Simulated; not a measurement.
# I(V) of Ag(100) / 1 layer LiH / Ag(100)

How much leaks through the barrier in Ag(100) / 1 layer LiH / Ag(100)?

Main program and level: unnamed code; plane-wave DFT, PBE+D3(BJ), PAW files; relaxation of a short slab with its lowest layers held; PAW set soft_1, in the first sound run; inputs show where later runs differ.

## Step 1: The structure

The cell holds 10 atoms: 8 Ag, 1 H and 1 Li. Cell: a = 2.889 Å, b = 2.889 Å, c = 33.059 Å, α = 90.0°, β = 90.0°, γ = 90.0°. It derives from LiH and Ag. Vacuum lies along c.

## Step 2: Relaxation of a short slab

The distances at the junction aren't known in advance. A short slab of four layers a side finds them cheaply; its lowest layers are held. D3(BJ) dispersion is added in case the barrier binds weakly; it also acts between the metal's atoms, where it tends to overbind.

Input file input.yaml:

```yaml
crystal:
  lattice:
    - [2.8893797293, 0.0, 0.0]
    - [0.0, 2.8893797293, 0.0]
    - [0.0, 0.0, 33.0586]
  atoms:
    - { symbol: Ag, position: [0.5, 0.5, 0.1814958891] }
    - { symbol: Ag, position: [0.0, 0.0, 0.2432982643] }
    - { symbol: Ag, position: [0.5, 0.5, 0.3051006395] }
    - { symbol: Ag, position: [0.0, 0.0, 0.3669030146] }
    - { symbol: H, position: [0.0, 0.0, 0.4546260277] }
    - { symbol: Li, position: [0.5, 0.5, 0.4546260277] }
    - { symbol: Ag, position: [0.0, 0.0, 0.5423490408] }
    - { symbol: Ag, position: [0.5, 0.5, 0.604151416] }
    - { symbol: Ag, position: [0.0, 0.0, 0.6659537911] }
    - { symbol: Ag, position: [0.5, 0.5, 0.7277561663] }
kpoints:
  mp_grid: { grid: [9, 9, 1] }
hamiltonian:
  xc: pbe
  dispersion: d3bj
  pseudopotentials: { kind: paw, paw: { folder: soft_1 } }
scf:
  occupations: { method: fermi_dirac, width: 0.1 }
relax:
  f_tol: 0.03
  max_steps: 80
  constraints: [{ sites: [0, 1] }]
output:
  write_potential: true
  write_density: true
  volumetric_format: npy
```

Run with:

```console
$ dft run input.yaml --threads 4 --pin off --max-ram 15360MiB --backend cpu --events-out ev --progress --plain --runs-dir out
```

Numbers of over 12 decimals in the logs are rounded to 6 here.

What it wrote:

```text
Warning: crystal.symmetry: narrowed to the stabiliser of the relax constraints — unitary ops 16 → 8; lowered at sites 0, 1, 8, 9 (the operations that carried what is held of a site onto what its image site leaves free; the constrained walk keeps no symmetry that its constraints do not admit)
Engine: dft, aarch64-unknown-linux-gnu
Pseudopotentials: kind: paw
Pseudopotential: Ag, paw, valence charge 19, recommended cutoff 420 eV (normal), soft_1/Ag.paw
Pseudopotential: H, paw, valence charge 1, recommended cutoff 420 eV (normal), soft_1/H.paw
Pseudopotential: Li, paw, valence charge 3, recommended cutoff 420 eV (normal), soft_1/Li.paw
Functional definition: PBE
  parameter kappa = 0.804
  parameter beta = 0.066725
  exchange = pbe_x(kappa = kappa, mu = beta*pi^2/3)
  correlation = pbe_c(beta = beta)
Crystal: 10 atoms, lattice volume = 275.990 Å³
Basis set: ecut = 420 eV, 5339 PW (Γ), exchange–correlation on 40×40×450 points (8 copies of the dense FFT grid, shifted against one another)
Bands: 94, of which v1, the nominal top of the filled ones, is band 78 counted from 1 (77 counted from 0)
Symmetry: 8 space group operations
k-points: 15 of 81
Non-local potential: Ag, projectors of the file, l = 0: 3, l = 1: 2, l = 2: 2, l = 3: 1
Non-local potential: H, projectors of the file, l = 0: 2, l = 1: 1
Non-local potential: Li, projectors of the file, l = 0: 3, l = 1: 2, l = 2: 1
PAW form: soft (Blöchl's): semilocal exchange-correlation on the pseudo side does not see the compensation charge
PAW one-centre angular grid: Ag, 590 points (default); XC on 64 Gauss nodes
PAW one-centre angular grid: H, 110 points (default); XC on 64 Gauss nodes
PAW one-centre angular grid: Li, 110 points (default); XC on 96 Gauss nodes
Initial density: superposition of atomic densities (neutral atoms: chi_scale 0, normalization atom)
Initial wavefunctions: pseudopotential atomic-orbital guess
Functional: x = pbe(κ = 0.804, μ = 0.219515), c = pbe(β = 0.066725)
SCF iter   1: F=—  HF=-60951.529517 eV  |F-HF|=—  |Δ(HF+E_count)|=         —  Δρ=5.17e-2  dr2=1.59e1  ethr=3.10e-3  ⟨swp⟩=7.0  Hψ=5592  notcnv=0  defer=21
preconditioner: auto → LDOS  [metal: Δε(μ)=0.157 eV  Ē_g=8.429 eV  σ=0.100 eV  W_gap=0.37  n_scr=78 (ndim 8)  ℏωp=21.2 eV  f_vac=0.365  D(μ)=1.59/eV (n_scr^D=10)  β→1.0]
SCF iter   2: F=—  HF=-60952.732413 eV  |F-HF|=—  |Δ(HF+E_count)|=    1.20e0  Δρ=7.37e-2  dr2=1.35e1  ethr=3.10e-3  ⟨swp⟩=3.1  Hψ=3273  notcnv=0  defer=82
SCF iter   3: F=—  HF=-60948.712733 eV  |F-HF|=—  |Δ(HF+E_count)|=    4.02e0  Δρ=9.87e-3  dr2=2.92e-1  ethr=3.10e-3  ⟨swp⟩=2.4  Hψ=2864  notcnv=0  defer=92
SCF iter   4: F=—  HF=-60948.626520 eV  |F-HF|=—  |Δ(HF+E_count)|=   8.62e-2  Δρ=1.88e-3  dr2=9.63e-3  ethr=1.87e-4  ⟨swp⟩=2.1  Hψ=2607  notcnv=0  defer=93
SCF iter   5: F=—  HF=-60948.625763 eV  |F-HF|=—  |Δ(HF+E_count)|=   7.57e-4  Δρ=9.79e-4  dr2=2.69e-3  ethr=6.17e-6  ⟨swp⟩=2.7  Hψ=2528  notcnv=0  defer=93
SCF iter   6: F=—  HF=-60948.625333 eV  |F-HF|=—  |Δ(HF+E_count)|=   4.30e-4  Δρ=2.26e-4  dr2=2.12e-4  ethr=1.72e-6  ⟨swp⟩=2.0  Hψ=2072  notcnv=0  defer=93
SCF iter   7: F=—  HF=-60948.625340 eV  |F-HF|=—  |Δ(HF+E_count)|=   7.23e-6  Δρ=8.54e-5  dr2=2.95e-5  ethr=1.36e-7  ⟨swp⟩=2.1  Hψ=2060  notcnv=0  defer=93
SCF iter   8: F=-60948.625344 eV  HF=-60948.625344 eV  |F-HF|=9.90e-8  |Δ(HF+E_count)|=   4.10e-6  Δρ=2.17e-5  dr2=1.61e-6  ethr=1.44e-8  ⟨swp⟩=11.1  Hψ=12460  notcnv=0
SCF 1 converged in 8 iterations: F = -60948.625344 eV  dr2 = 1.61e-6
  greatest PAW one-centre occupation: 1.001 electrons in one spin orbital (limit 2), on the Ag atom at site 2 (counted from 0), in its partial waves of l = 0
relax step   1: F+E_penalty+E_count = -60948.62534393 eV  Δ(F+E_penalty+E_count) = +0.000e0 eV  max|allowed force component| = 4.258e-1 eV/Å  Δτ_max = 0.0000 Å  (8 SCF iters, dr2 threshold 2.25e-5 eV, accepted)
Initial density: handed on by an earlier stage of this run
Initial wavefunctions: those handed on with the density
iter 1 solved again at ethr=5.82e-5 eV; its pass at ethr=3.10e-3 eV (dr2=9.08e-2 eV) is discarded
SCF iter   1: F=—  HF=-60948.791163 eV  |F-HF|=—  |Δ(HF+E_count)|=         —  Δρ=4.85e-3  dr2=8.72e-2  ethr=5.82e-5  ⟨swp⟩=1.7  Hψ=5110  notcnv=0  defer=95
preconditioner: auto → LDOS  [metal: Δε(μ)=0.025 eV  Ē_g=9.111 eV  σ=0.100 eV  W_gap=0.06  n_scr=78 (ndim 8)  ℏωp=21.2 eV  f_vac=0.366  D(μ)=1.58/eV (n_scr^D=10)  β→1.0]
SCF iter   2: F=—  HF=-60948.786986 eV  |F-HF|=—  |Δ(HF+E_count)|=   4.18e-3  Δρ=3.90e-3  dr2=1.10e-1  ethr=5.59e-5  ⟨swp⟩=2.0  Hψ=2451  notcnv=0  defer=95
SCF iter   3: F=—  HF=-60948.767203 eV  |F-HF|=—  |Δ(HF+E_count)|=   1.98e-2  Δρ=6.07e-4  dr2=1.42e-3  ethr=5.59e-5  ⟨swp⟩=2.1  Hψ=2182  notcnv=0  defer=96
SCF iter   4: F=—  HF=-60948.767076 eV  |F-HF|=—  |Δ(HF+E_count)|=   1.27e-4  Δρ=5.99e-4  dr2=1.07e-3  ethr=9.13e-7  ⟨swp⟩=2.8  Hψ=2770  notcnv=0  defer=97
SCF iter   5: F=—  HF=-60948.766829 eV  |F-HF|=—  |Δ(HF+E_count)|=   2.47e-4  Δρ=1.60e-4  dr2=1.16e-4  ethr=6.86e-7  ⟨swp⟩=2.0  Hψ=1916  notcnv=0  defer=97
SCF iter   6: F=-60948.766800 eV  HF=-60948.766807 eV  |F-HF|=6.48e-6  |Δ(HF+E_count)|=   2.26e-5  Δρ=4.86e-5  dr2=7.94e-6  ethr=7.26e-9  ⟨swp⟩=10.1  Hψ=11819  notcnv=0
SCF 2 converged in 6 iterations: F = -60948.766800 eV  dr2 = 7.94e-6
  greatest PAW one-centre occupation: 1.001 electrons in one spin orbital (limit 2), on the Ag atom at site 8 (counted from 0), in its partial waves of l = 0
relax step   2: F+E_penalty+E_count = -60948.76680009 eV  Δ(F+E_penalty+E_count) = -1.415e-1 eV  max|allowed force component| = 2.372e-1 eV/Å  Δτ_max = 0.1945 Å  (6 SCF iters, dr2 threshold 1.13e-5 eV, accepted)
SCF iter   1: F=—  HF=-60948.910890 eV  |F-HF|=—  |Δ(HF+E_count)|=         —  Δρ=5.44e-3  dr2=1.13e-1  ethr=6.56e-4  ⟨swp⟩=6.5  Hψ=3788  notcnv=0  defer=87
preconditioner: auto → LDOS  [metal: Δε(μ)=0.079 eV  Ē_g=9.068 eV  σ=0.100 eV  W_gap=0.19  n_scr=78 (ndim 8)  ℏωp=21.2 eV  f_vac=0.369  D(μ)=1.46/eV (n_scr^D=10)  β→1.0]
SCF iter   2: F=—  HF=-60948.904663 eV  |F-HF|=—  |Δ(HF+E_count)|=   6.23e-3  Δρ=4.55e-3  dr2=1.41e-1  ethr=7.21e-5  ⟨swp⟩=2.1  Hψ=2819  notcnv=0  defer=96
SCF iter   3: F=—  HF=-60948.880477 eV  |F-HF|=—  |Δ(HF+E_count)|=   2.42e-2  Δρ=8.09e-4  dr2=2.32e-3  ethr=7.21e-5  ⟨swp⟩=2.0  Hψ=2081  notcnv=0  defer=96
SCF iter   4: F=—  HF=-60948.880469 eV  |F-HF|=—  |Δ(HF+E_count)|=   7.80e-6  Δρ=9.00e-4  dr2=2.15e-3  ethr=1.49e-6  ⟨swp⟩=3.0  Hψ=2837  notcnv=0  defer=96
SCF iter   5: F=—  HF=-60948.879901 eV  |F-HF|=—  |Δ(HF+E_count)|=   5.69e-4  Δρ=6.79e-5  dr2=1.54e-5  ethr=1.38e-6  ⟨swp⟩=2.0  Hψ=2417  notcnv=0  defer=96
SCF iter   6: F=-60948.879900 eV  HF=-60948.879901 eV  |F-HF|=8.75e-7  |Δ(HF+E_count)|=   6.89e-7  Δρ=2.77e-5  dr2=2.42e-6  ethr=2.25e-9  ⟨swp⟩=11.3  Hψ=12620  notcnv=0
SCF 3 converged in 6 iterations: F = -60948.879900 eV  dr2 = 2.42e-6
relax step   3: F+E_penalty+E_count = -60948.87990035 eV  Δ(F+E_penalty+E_count) = -1.131e-1 eV  max|allowed force component| = 1.902e-1 eV/Å  Δτ_max = 0.1927 Å  (6 SCF iters, dr2 threshold 3.52e-6 eV, accepted)
[... from here on, the SCF cycles and remarks between the steps are left out ...]
relax step   4: F+E_penalty+E_count = -60948.99409608 eV  Δ(F+E_penalty+E_count) = -1.142e-1 eV  max|allowed force component| = 1.894e-1 eV/Å  Δτ_max = 0.1950 Å  (7 SCF iters, dr2 threshold 1.12e-5 eV, accepted)
relax step   5: F+E_penalty+E_count = -60949.11371149 eV  Δ(F+E_penalty+E_count) = -1.196e-1 eV  max|allowed force component| = 1.927e-1 eV/Å  Δτ_max = 0.1951 Å  (6 SCF iters, dr2 threshold 2.31e-5 eV, accepted)
relax step   6: F+E_penalty+E_count = -60949.20312654 eV  Δ(F+E_penalty+E_count) = -8.942e-2 eV  max|allowed force component| = 1.483e-1 eV/Å  Δτ_max = 0.2000 Å  (6 SCF iters, dr2 threshold 3.68e-5 eV, accepted)
relax step   7: F+E_penalty+E_count = -60949.27956698 eV  Δ(F+E_penalty+E_count) = -7.644e-2 eV  max|allowed force component| = 1.154e-1 eV/Å  Δτ_max = 0.1947 Å  (6 SCF iters, dr2 threshold 1.30e-5 eV, accepted)
relax step   8: F+E_penalty+E_count = -60949.35296980 eV  Δ(F+E_penalty+E_count) = -7.340e-2 eV  max|allowed force component| = 9.058e-2 eV/Å  Δτ_max = 0.1935 Å  (7 SCF iters, dr2 threshold 7.89e-6 eV, accepted)
relax step   9: F+E_penalty+E_count = -60949.42145915 eV  Δ(F+E_penalty+E_count) = -6.849e-2 eV  max|allowed force component| = 1.235e-1 eV/Å  Δτ_max = 0.1935 Å  (7 SCF iters, dr2 threshold 4.97e-6 eV, accepted)
relax step  10: F+E_penalty+E_count = -60949.47819698 eV  Δ(F+E_penalty+E_count) = -5.674e-2 eV  max|allowed force component| = 6.772e-2 eV/Å  Δτ_max = 0.1934 Å  (7 SCF iters, dr2 threshold 9.39e-6 eV, accepted)
relax step  11: F+E_penalty+E_count = -60949.51240670 eV  Δ(F+E_penalty+E_count) = -3.421e-2 eV  max|allowed force component| = 9.800e-2 eV/Å  Δτ_max = 0.1923 Å  (7 SCF iters, dr2 threshold 1.38e-6 eV, accepted)
relax step  12: F+E_penalty+E_count = -60949.52304586 eV  Δ(F+E_penalty+E_count) = -1.064e-2 eV  max|allowed force component| = 1.742e-1 eV/Å  Δτ_max = 0.1947 Å  (7 SCF iters, dr2 threshold 2.89e-6 eV, accepted)
relax step  13: F+E_penalty+E_count = -60949.52994065 eV  Δ(F+E_penalty+E_count) = -6.895e-3 eV  max|allowed force component| = 1.325e-2 eV/Å  Δτ_max = 0.0391 Å  (5 SCF iters, dr2 threshold 3.03e-5 eV, accepted)
iter 1 solved again at ethr=1.74e-9 eV; its pass at ethr=3.10e-3 eV (dr2=2.71e-6 eV) is discarded
SCF iter   1: F=—  HF=-60949.529852 eV  |F-HF|=—  |Δ(HF+E_count)|=         —  Δρ=2.88e-5  dr2=2.71e-6  ethr=1.74e-9  ⟨swp⟩=1.0  Hψ=3390  notcnv=0  defer=106
preconditioner: auto → LDOS  [metal: Δε(μ)=0.071 eV  Ē_g=9.466 eV  σ=0.100 eV  W_gap=0.17  n_scr=78 (ndim 8)  ℏωp=21.2 eV  f_vac=0.421  D(μ)=2.14/eV (n_scr^D=12)  β→1.0]
SCF iter   2: F=—  HF=-60949.529943 eV  |F-HF|=—  |Δ(HF+E_count)|=   9.09e-5  Δρ=3.61e-5  dr2=3.61e-6  ethr=1.74e-9  ⟨swp⟩=2.1  Hψ=2485  notcnv=0  defer=106
SCF iter   3: F=—  HF=-60949.529942 eV  |F-HF|=—  |Δ(HF+E_count)|=   7.96e-7  Δρ=9.06e-6  dr2=2.08e-7  ethr=1.74e-9  ⟨swp⟩=2.0  Hψ=2482  notcnv=0  defer=106
SCF iter   4: F=-60949.529942 eV  HF=-60949.529942 eV  |F-HF|=1.85e-8  |Δ(HF+E_count)|=   4.04e-8  Δρ=2.05e-6  dr2=2.19e-8  ethr=6.41e-11  ⟨swp⟩=9.9  Hψ=9496  notcnv=0
SCF 14 converged in 4 iterations: F = -60949.529942 eV  dr2 = 2.19e-8
relax step  14: F+E_penalty+E_count = -60949.52994241 eV  Δ(F+E_penalty+E_count) = -1.752e-6 eV  max|allowed force component| = 1.313e-2 eV/Å  Δτ_max = 0.0000 Å  (4 SCF iters, accepted)
NSCF: frozen V_eff on 15 k-points
the band table was solved once a step of the walk had ended and its energy, with any forces and stress, was formed, with the checks that follow a solve (7250 applications of the Hamiltonian). They found nothing against the state; the energy, forces and stress were not computed again (output.eigenvalues in the input reference)
WARN: The output density's exchange-correlation potential varies sharply where the density is thin. Do not read a vacuum level from v_tot or v_xc, or from such a field of the output density. On a cell that repeats whose density bears no net charge and no dipole along the vacuum's axis use v_es (v_loc + v_h of the components); under efield.dipole_correction with no amplitude use v_es + v_field, which holds any externa [...]
SCF converged after 4 iterations
Free energy (F): -60949.529942 eV
Harris-Foulkes:  -60949.529942 eV  (|F-HF|=1.85e-8)
Internal energy: -60949.458386 eV  (E = F + TS)
E sigma→0 (E₀):  -60949.494164 eV
Entropy (-TS):   -0.071556 eV (-7.156 meV/atom)
Fermi energy:    6.870633 eV
--- Per-component energies (eV) ---
  E_band       = -3553.360783
  E_kinetic    = 3772.527015
  E_local      = -285770.083996  (includes V_loc(G=0)·N_el)
  E_nonlocal   = 234.914138
  E_hartree    = 141931.870433
  E_xc         = -1289.858952
  E_vxc        = -1632.933722  (∫ρ·V_xc dr)
  E_paw        = -31668.936431  (= ΣΔE_a)
  E_vpaw       = -4021.493428  (= ΣTr[D̂ρ^β])
  E_aug_tail   = 0.002391  (compensation charges beyond the density's cutoff)
  E_ewald      = 111844.456056
  E_disp       = -4.349040  (pairwise vdW)
  E_smearing   = -0.071556  (= −TS)
  E_closure    = -0.000000  (closes the sum)
  Σ components = -60949.529942   (vs F -60949.529942, Δ=0.00e0)
--- Forces (eV/Å), atoms counted from 1 ---
  atom   1  Ag    -0.00000000     0.00000000     0.01377188
  atom   2  Ag    -0.00000000     0.00000000    -0.00659676
  atom   3  Ag     0.00000000     0.00000000     0.01313491
  atom   4  Ag    -0.00000000     0.00000000    -0.00639574
  atom   5  H      0.00000000     0.00000000    -0.00097145
  atom   6  Li     0.00000000     0.00000000    -0.00279762
  atom   7  Ag     0.00000000     0.00000000    -0.00017946
  atom   8  Ag    -0.00000000     0.00000000    -0.00947913
  atom   9  Ag    -0.00000000     0.00000000    -0.00157824
  atom  10  Ag     0.00000000     0.00000000     0.00116962
  max |Σ_I F_I| component: 7.80e-5 eV/Å
--- Band table (eV; the first three rows and the last of 15) ---
  k-point 0: bands = [... 74 lower, 3.8410, 3.8410, 3.8456, 3.8456, 3.9332, 4.9839, 6.4966, 7.5564, ... 12 higher]
  k-point 1: bands = [... 74 lower, 3.7432, 3.7445, 3.8799, 3.8821, 4.4200, 5.4316, 6.8665, 7.9859, ... 12 higher]
  k-point 2: bands = [... 74 lower, 3.6926, 3.8618, 3.8621, 4.0256, 5.1718, 6.2449, 7.7685, 8.9493, ... 12 higher]
  k-point 14: bands = [... 74 lower, 7.9457, 8.2465, 8.4818, 9.3981, 9.4017, 9.9173, 10.2062, 11.2285, ... 12 higher]
--- Relaxed structure (14 steps of the walk, 14 accepted, 0 SCFs on fresh bases) ---
  F+E_penalty+E_count = -60949.52994241 eV   max|allowed force component| = 1.313e-2 eV/Å
  atoms:
    - { symbol: Ag, position: [0.5, 0.5, 0.181496] }
    - { symbol: Ag, position: [0.0, 0.0, 0.24329826431] }
    - { symbol: Ag, position: [0.5, 0.5, 0.305629] }
    - { symbol: Ag, position: [0, 0.0, 0.367722] }
    - { symbol: H, position: [0, 0.0, 0.426919] }
    - { symbol: Li, position: [0.5, 0.5, 0.426942] }
    - { symbol: Ag, position: [0, 0.0, 0.486096] }
    - { symbol: Ag, position: [0.5, 0.5, 0.548092] }
    - { symbol: Ag, position: [0, 0.0, 0.610364] }
    - { symbol: Ag, position: [0.5, 0.5, 0.672022] }
```

Wall time 2.3 min (4 threads of Arm Neoverse V1, shared host); peak memory 0.94 GiB.

Step by step:

```csv
step,energy less that of the first step (eV),largest force component (eV/Å)
1,0.0000,0.4258
2,-0.1415,0.2372
3,-0.2546,0.1902
4,-0.3688,0.1894
5,-0.4884,0.1927
6,-0.5778,0.1483
7,-0.6542,0.1154
8,-0.7276,0.0906
9,-0.7961,0.1235
10,-0.8529,0.0677
11,-0.8871,0.0980
12,-0.8977,0.1742
13,-0.9046,0.0133
14,-0.9046,0.0131
```

The atoms that moved most (Å):

```csv
atom,dx,dy,dz,length
Ag7,0.000,0.000,-1.860,1.860
Ag8,0.000,0.000,-1.853,1.853
Ag10,0.000,0.000,-1.842,1.842
Ag9,0.000,0.000,-1.838,1.838
H5,0.000,0.000,-0.916,0.916
Li6,0.000,0.000,-0.915,0.915
Ag4,0.000,0.000,0.027,0.027
Ag3,0.000,0.000,0.017,0.017
```

The relaxed structure:

```cif
data_structure
_symmetry_space_group_name_H-M 'P 1'
_symmetry_Int_Tables_number 1
_cell_length_a 2.8894
_cell_length_b 2.8894
_cell_length_c 33.0586
_cell_angle_alpha 90.000
_cell_angle_beta 90.000
_cell_angle_gamma 90.000
_cell_volume 275.99
loop_
_atom_site_label
_atom_site_type_symbol
_atom_site_fract_x
_atom_site_fract_y
_atom_site_fract_z
_atom_site_occupancy
Ag1 Ag 0.50000 0.50000 0.18150 1
Ag2 Ag 0.00000 0.00000 0.24330 1
Ag3 Ag 0.50000 0.50000 0.30563 1
Ag4 Ag 0.00000 0.00000 0.36772 1
H5 H 0.00000 0.00000 0.42692 1
Li6 Li 0.50000 0.50000 0.42694 1
Ag7 Ag 0.00000 0.00000 0.48610 1
Ag8 Ag 0.50000 0.50000 0.54809 1
Ag9 Ag 0.00000 0.00000 0.61036 1
Ag10 Ag 0.50000 0.50000 0.67202 1
```

Numbers from this step:

```yaml
free_energy: -60949.5299 eV
energy_at_zero_smearing: -60949.4942 eV
fermi_energy: 6.871 eV
```

One spacing between layers goes from 2.90 Å at the start to 1.96 Å. The largest force component on a free atom ends at 0.013 eV/Å, under the tolerance of 0.03, after 14 steps.

[end of part 1 of 2]

[Logs are printed without paths, hosts, clocks, repeated set-up lines and the standing remarks that a program may print on its own settings, such as how far it seeks lower states.]

[Hosts, paths, dates, database ids (printed as entryN), source tags and the programs' standing remarks are cut or masked in the printed files.]
